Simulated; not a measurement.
# V_Si in SiO2 (P4_2/mnm), charge −1, part 2 of 2

One charge state (−1) of a vacancy in SiO2 (P4_2/mnm), run in a cell of 96 host atoms with 1 Si taken out.

Plane-wave PAW DFT, r2SCAN; relaxation and single points of a defect supercell at fixed charge in a uniform background.

So far: Starting point; Geometry, r2SCAN.

## 2. Geometry, r2SCAN (continued)

Level of this step: plane-wave PAW DFT, r2SCAN; relaxation of all atoms of a defect supercell at fixed charge in a uniform background; PAW set soft_1.

The steps of the relaxation:

| step | energy less that of the first step (eV) | largest force component (eV/Å) |
| --- | --- | --- |
| 1 | 0.0000 | 3.0134 |
| 2 | -2.5975 | 2.1819 |
| 3 | -4.2621 | 0.3433 |
| 4 | -4.2971 | 0.3589 |
| 5 | -4.3215 | 0.0515 |
| 6 | -4.3228 | 0.0335 |
| 7 | -4.3232 | 0.0184 |

The atoms that moved most (Å, from the sites as typed, ahead of the random displacement, the mean shift of all atoms taken out):

| atom | dx | dy | dz | length |
| --- | --- | --- | --- | --- |
| O81 | 0.057 | -0.055 | 0.126 | 0.149 |
| O22 | 0.058 | -0.054 | -0.125 | 0.148 |
| O83 | -0.053 | 0.057 | 0.125 | 0.148 |
| O24 | -0.056 | 0.055 | -0.125 | 0.148 |
| Si14 | -0.001 | -0.001 | 0.077 | 0.077 |
| Si74 | 0.001 | 0.001 | -0.076 | 0.076 |
| O88 | 0.044 | 0.046 | 0.001 | 0.064 |
| O79 | -0.045 | -0.045 | -0.002 | 0.064 |

The largest force component ends at 0.0184 eV/Å, within the tolerance of 0.02 eV/Å. The energy fell by 4.32 eV, counted from the randomly displaced start.

The atoms nearest to the centre after the run:

```
atom  distance (Å)
 O79         1.875
 O88         1.876
 O83         1.903
 O24         1.906
 O81         1.907
 O22         1.909
Si74         2.591
Si14         2.593
```

## 3. Levels and charges at this geometry

Defect states can disperse in a cell of this size, so the energy is taken again at a 2×2×2 shifted mesh, on the relaxed structure. This run also reports how far each state near the gap is spread, and the spin density at the nuclei.

The sampling is now a 2×2×2 shifted mesh.

qm1_M3.point/input.yaml reads:

```yaml
crystal:
  checkpoint: "../qm1_M3.relax.run"
  host: checkpoint
total_charge: -1
basis:
  ecutwfc: 500
  xc_grid: 2
hamiltonian:
  xc: r2scan
  pseudopotentials: { kind: paw, paw: { folder: soft_1 } }
kpoints:
  mp_grid: { grid: [2, 2, 2], shift: [0.5, 0.5, 0.5] }
magnetization:
  spin_polarized: true
  initial_magnetization: 3
  spin_locking: { lock_magnetization: hard }
scf:
  occupations: { method: fermi_dirac, width: 0.01 }
  max_iter: 80
output:
  forces: true
  eigenvalues: true
  charged_corrections:
    epsilon: [3.41, 3.41, 3.58]
    static_epsilon: [11.6, 11.6, 9.01]
    defect_position: [0.5, 0.5, 0.5]
  eigenstates: { localisation: true }
  populations: true
  efg: {}
checkpoint:
  read: "../qm1_M3.relax.run"
  write: "../qm1_M3.point.run"
  compress: false
  write_wavefunctions: false
  write_every: 100000
```

On the command line:

```bash
dft run input.yaml --threads 4 --pin off --max-ram 15073MiB --backend cpu --events-out ev --progress --plain --runs-dir out
```

Numbers of over 12 decimals in the logs are rounded to 6 here.

Output:

```text
[...]
crystal.checkpoint: the structure is that of <dir>, a `relax` run, at its step 7: its result, under r2scan at a charge of -1 e; 95 atoms read, 0 with a starting moment; crystal.structure_sha256 for this input is
[...]
Crystal: 95 atoms, lattice volume = 747.688 Å³
Basis set: ecut = 500 eV, 18959 PW (Γ), exchange–correlation on 150×150×180 points (8 copies of the dense FFT grid, shifted against one another)
Bands: 351, of which v1, the nominal top of the filled ones, is band 255 counted from 1 (254 counted from 0)
Symmetry: 1 space group operations
[...]
k-points: 4 of 8 (time reversal used)
[...]
Stability of the state it starts from, as read at its close in the collinear treatment: not read, because the mixer in use, unlike msr1, does not test its closes by its own steps (another_mixer); its run was given moments
Starting moments: Σ|m| = 3 μB on 95 of 95 sites; this step starts from the density that it was given
[...]
SCF iter  13: F=-56285.441644 eV  HF=-56285.441644 eV  |F-HF|=8.87e-9  |Δ(HF+E_count)|=   2.51e-8  Δρ=2.43e-6 (↑1.77e-6 ↓2.43e-6)  dr2=8.02e-8  dr2_τ=1.55e-9  dr2_m=2.99e-9  M=3.000 μB ∫|m|=3.339 μB  ethr=1.96e-11  ⟨swp⟩=19.0  Hψ=16230  notcnv=0
SCF 1 converged in 13 iterations: F = -56285.441644 eV  dr2 = 8.02e-8
[...]
this state was not tested for a lower state beside it, because the mixer in use, unlike msr1, does not test its closes by its own steps (another_mixer; see scf.mixing.algorithm and scf.lower_state_search)
SCF converged after 13 iterations
Magnetization: 3.0000 μB (256.0000 up, 253.0000 down)
Absolute magnetization: 3.3386 μB (∫|ρ↑−ρ↓|, with the PAW one-centre terms)
[...]
Per-site moments (μB) at R_I (Å): [(-0.000529112, 0.723177), (-0.000218023, 0.725660), (-0.000362114, 0.718937), [... 92 left out ...]
Free energy (F): -56285.441644 eV
[...]
Internal energy: -56285.440671 eV  (E = F + TS)
E sigma→0 (E₀):  -56285.441158 eV
Entropy (-TS):   -0.000973 eV (-0.010 meV/atom)
Fermi energy:    9.568593 (↑ 13.131724, ↓ 9.498587) eV
[...]
--- Forces (eV/Å), atoms counted from 1 ---
  atom   1  Si     0.00395481    -0.00702482    -0.00049045
  atom   2  Si    -0.02461144    -0.01872626     0.01049105
  [... 11 atoms left out ...]
  atom  14  Si     0.02359233     0.02399542    -0.14024794
  [... 7 atoms left out ...]
  atom  22  O     -0.02155433     0.00989887     0.08697664
  [... 1 atom left out ...]
  atom  24  O      0.00632034    -0.01992981     0.08342465
  [... 29 atoms left out ...]
  atom  54  O      0.01163785    -0.02585403    -0.02765934
  [... 13 atoms left out ...]
  atom  68  O      0.02726751    -0.00765581     0.02337029
  [... 5 atoms left out ...]
  atom  74  Si    -0.01972784    -0.01912136     0.12487646
  [... 4 atoms left out ...]
  atom  79  O      0.11120970     0.10116585    -0.00848180
  [... 1 atom left out ...]
  atom  81  O     -0.01486527     0.01932424    -0.09123338
  [... 1 atom left out ...]
  atom  83  O      0.01762111    -0.00059993    -0.08446154
  [... 4 atoms left out ...]
  atom  88  O     -0.09654951    -0.10907855     0.00489562
  [... 7 atoms left out ...]
  max |Σ_I F_I| component: 1.33e-3 eV/Å
--- PAW observables at the nuclei: V_zz in 10²¹ V/m², potentials from the cell's mean, atoms counted from 1 ---
  [... 26 lines on atoms farther from the defect left out ...]
  atom  14  Si V_zz =    +3.143118   η = 0.4817   by run symmetry: allowed
            electrostatic potential = -1359.997066 V   contact ρ = 12843.134752 e/Å³   contact ρ_s (e/Å³): all electrons -0.268998, valence -0.265020
  [... 14 lines on atoms farther from the defect left out ...]
  atom  22  O  V_zz =    -8.776364   η = 0.5433   by run symmetry: allowed
[...]
atom  24  O  V_zz =    -8.699516   η = 0.5624   by run symmetry: allowed
[...]
atom  54  O  V_zz =   -11.027273   η = 0.1950   by run symmetry: allowed
[...]
atom  68  O  V_zz =   -11.030995   η = 0.1949   by run symmetry: allowed
[...]
atom  74  Si V_zz =    +3.143669   η = 0.4779   by run symmetry: allowed
[...]
atom  79  O  V_zz =    -6.880074   η = 0.0846   by run symmetry: allowed
[...]
atom  81  O  V_zz =    -8.769159   η = 0.5438   by run symmetry: allowed
[...]
atom  83  O  V_zz =    -8.693743   η = 0.5624   by run symmetry: allowed
[...]
atom  88  O  V_zz =    -6.977037   η = 0.0459   by run symmetry: allowed
[...]
F Makov-Payne    = n/a  (the rows are of the electrons' constant alone; dft place-levels tells what screens the charge)
[...]
--- Band table (eV; the first three rows and the last of 8) ---
[...]
[... further k-points left out ...]
--- Löwdin populations: 95 sites ---
  site symbol       q [e]    m [muB]
     0     Si      2.3538    -0.0018
     1     Si      2.3509    -0.0009
  [... 11 atoms left out ...]
    13     Si      2.3367    -0.0194
  [... 7 atoms left out ...]
    21      O      6.6295     0.3720
  [... 1 atom left out ...]
    23      O      6.6310     0.3688
  [... 29 atoms left out ...]
    53      O      6.7272     0.0131
  [... 13 atoms left out ...]
    67      O      6.7272     0.0129
  [... 5 atoms left out ...]
    73     Si      2.3367    -0.0195
  [... 4 atoms left out ...]
    78      O      6.6307     0.3303
  [... 1 atom left out ...]
    80      O      6.6292     0.3731
  [... 1 atom left out ...]
    82      O      6.6306     0.3699
  [... 4 atoms left out ...]
    87      O      6.6274     0.3361
  [... 7 atoms left out ...]
  spilling = 0.011946 (of n_electrons = 509.000000)
```

Wall time 5.6 min (4 threads of Arm Neoverse V2, shared host); peak memory 6.8 GiB.

Under r2SCAN at a 2×2×2 shifted mesh the largest force component on this structure is 0.16 eV/Å, so it isn't at rest in these settings.

States next to the filling edge at the first k-point, on the run's own zero (eigenstates.tsv). The participation number counts the atoms that a state is spread over, of 95; bands count from 0.

| spin | band | energy (eV) | occupation | participation | largest share on | share |
| --- | --- | --- | --- | --- | --- | --- |
| down | 247 | 9.030 | 1.00 | 11.3 | O24 | 0.16 |
| down | 248 | 9.094 | 1.00 | 21.5 | O81 | 0.10 |
| down | 249 | 9.188 | 1.00 | 20.1 | O88 | 0.13 |
| down | 250 | 9.195 | 1.00 | 15.3 | O88 | 0.13 |
| down | 251 | 9.379 | 1.00 | 22.6 | O22 | 0.10 |
| down | 252 | 9.384 | 1.00 | 14.5 | O24 | 0.13 |
| down | 253 | 9.673 | 0.00 | 10.4 | O22 | 0.15 |
| down | 254 | 9.772 | 0.00 | 13.5 | O88 | 0.13 |
| down | 255 | 9.924 | 0.00 | 25.6 | O79 | 0.09 |
| down | 256 | 16.686 | 0.00 | 85.6 | Si27 | 0.02 |
| down | 257 | 17.856 | 0.00 | 67.9 | Si37 | 0.03 |
| up | 250 | 8.838 | 1.00 | 44.7 | O8 | 0.05 |
| up | 251 | 8.849 | 1.00 | 41.5 | O24 | 0.05 |
| up | 252 | 8.915 | 1.00 | 32.2 | O24 | 0.07 |
| up | 253 | 9.028 | 1.00 | 21.6 | O81 | 0.10 |
| up | 254 | 9.119 | 1.00 | 47.5 | O83 | 0.05 |
| up | 255 | 9.608 | 1.00 | 62.6 | O83 | 0.03 |
| up | 256 | 16.656 | 0.00 | 85.8 | Si27 | 0.02 |
| up | 257 | 17.850 | 0.00 | 67.8 | Si37 | 0.03 |
| up | 258 | 18.111 | 0.00 | 60.2 | Si40 | 0.04 |
| up | 259 | 18.169 | 0.00 | 67.0 | Si61 | 0.03 |
| up | 260 | 18.197 | 0.00 | 64.1 | Si3 | 0.04 |

Under r2SCAN at the first k-point of a 2×2×2 shifted mesh, the highest filled state is spin up, spread over 63 of 95 atoms, and the lowest empty one, 0.07 eV above it, is spin down, spread over 10 of 95 atoms.

Löwdin populations of the atoms near the centre, and their excess over far atoms of the same element, which can also hold differences between inequivalent host sites (the log counts sites from 0):

```csv
atom,distance from the centre (Å),electrons,excess
O79,1.87,6.631,-0.106
O88,1.88,6.627,-0.109
O83,1.90,6.631,-0.106
O24,1.91,6.631,-0.106
O81,1.91,6.629,-0.107
O22,1.91,6.630,-0.107
Si74,2.59,2.337,-0.011
Si14,2.59,2.337,-0.011
```

The largest moments in the atoms' spheres: O81 0.30, O22 0.29, O83 0.29, O24 0.29, O88 0.26, O79 0.26 μB.

Isotropic hyperfine couplings from the contact spin densities (Fermi contact term with core polarisation, no dipolar part), the largest:

```csv
atom,isotope,distance from the centre (Å),contact spin density (e/Å³),A (MHz)
O81,17O,1.91,0.660,-19.8
O22,17O,1.91,0.659,-19.7
O83,17O,1.90,0.658,-19.7
O24,17O,1.91,0.656,-19.7
Si74,29Si,2.59,-0.269,11.8
Si14,29Si,2.59,-0.269,11.8
O88,17O,1.88,0.295,-8.8
O79,17O,1.87,0.289,-8.6
Si86,29Si,3.23,-0.134,5.9
Si16,29Si,3.23,-0.133,5.8
```

## 4. Results

- charge: −1
- total moment: 3.00 μB, locked in the input
- energy gained in the first finished relaxation of this state as set up: 4.32 eV, from the randomly displaced start
- largest displacement from the ideal sites: 0.15 Å
- atoms nearest to the centre: O 1.87, O 1.88, O 1.90, O 1.91, O 1.91, O 1.91 Å
- highest filled state at the first k-point: spin up, spread over 63 of 95 atoms
- lowest empty state at the first k-point: 0.07 eV above it, spin down, spread over 10 of 95 atoms
- largest moment in an atom's sphere: 0.30 μB on O81; 3 others come within a tenth of that

What this shows: At charge −1 the cell relaxes by 4.32 eV from its start (a figure that depends in part on that start) in its first finished relaxation; after the last one (r2SCAN) atoms stand up to 0.15 Å from the ideal sites; at the first k-point the highest filled state is spread over 63 of 95 atoms and the lowest empty one lies 0.07 eV above it. The energy fell by 4.323 eV from the randomly displaced start; against the sites as typed, O81 ends farthest off, by 0.15 Å, once the mean shift is taken out. Under r2SCAN the spin or a carrier reads as spread out; as far as it is, those hyperfine couplings shrink as the cell grows and aren't those of a centre alone. Limits: r2SCAN makes the gap too small and tends to spread out bound carriers; force components of up to 0.16 eV/Å remain in a run at the final settings.

[Logs are printed without paths, hosts, clocks, repeated set-up lines and the standing remarks that a program may print on its own settings, such as how far it seeks lower states.]

[Hosts, paths, dates, database ids (printed as entryN), source tags and the programs' standing remarks are cut or masked in the printed files.]

[A defect's name tells the site on which it was built; relaxed atoms can leave that site.]

[For some hosts the program warned that the k-mesh of the response run may be too coarse for force constants and the static dielectric constant; such warnings are not shown here.]
